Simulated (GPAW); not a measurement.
Records of electronic-structure calculations.

Nb2COS MXene monolayer in an electric field. The cell holds 5 atoms: 1 S, 2 Nb, 1 C and 1 O. Cell: a = 3.182 Å, b = 3.182 Å, c = 21.181 Å, α = 90.0°, β = 90.0°, γ = 120.0°. Vacuum lies along c. The calculation used GPAW, PAW setups; slab in vacuum (and 2 further levels or steps) in GPAW 26.7.0, with mode pw, cutoff 500 eV, PBE, k mesh (12, 12), fermi-dirac smearing, smearing width 0.05 eV, nbands 160, dipole on, probe 5.8 Å, vac 8 Å in one of its runs. The work function, upper and lower face is 5.582 and 5.480 eV. The dipole along the normal is -0.00548 e Å. The induced dipole per field is 0.322 e Å per V/Å and the out-of-plane polarisability per area, α/(ε0 A) is 6.65 Å. It took 10 runs, 32 min in all on 1 thread of INTEL XEON PLATINUM 8581C at 2.10GHz (Emerald Rapids), shared host (the runs of this entry). The field induces 0.322 e Å per V/Å, a polarisable thickness α/(ε0 A) of 6.65 Å beside 5.18 Å between the outermost nuclei. A perfect conductor would give the distance between its two image planes; a dielectric of thickness t gives t(1 - 1/ε). The two faces differ by 0.10 eV, the step that the slab's dipole makes (e p/(ε0 A) gives 0.11 eV), so the dipole layer is needed. The relaxation of atoms and cell ran in a fully periodic cell without the dipole layer, so the atoms of this polar layer felt a small spurious field. The layer's cell and atoms come from the relaxation; spin-orbit coupling and temperature are left out.

```xyz
5
Lattice="3.1820 0.0000 0.0000 -1.5910 2.7557 0.0000 0.0000 0.0000 21.1813" Properties=species:S:1:pos:R:3
S     0.0000    1.8371    8.0000
Nb    1.5910    0.9186    9.6696
C     0.0000    0.0000   10.9041
Nb    0.0000    1.8371   12.1391
O     1.5910    0.9186   13.1813
```

[Logs are printed without paths, hosts, clocks, repeated set-up lines and the standing remarks that a program may print on its own settings, such as how far it seeks lower states.]

[Hosts, paths, dates, database ids (printed as entryN), source tags and the programs' standing remarks are cut or masked in the printed files.]
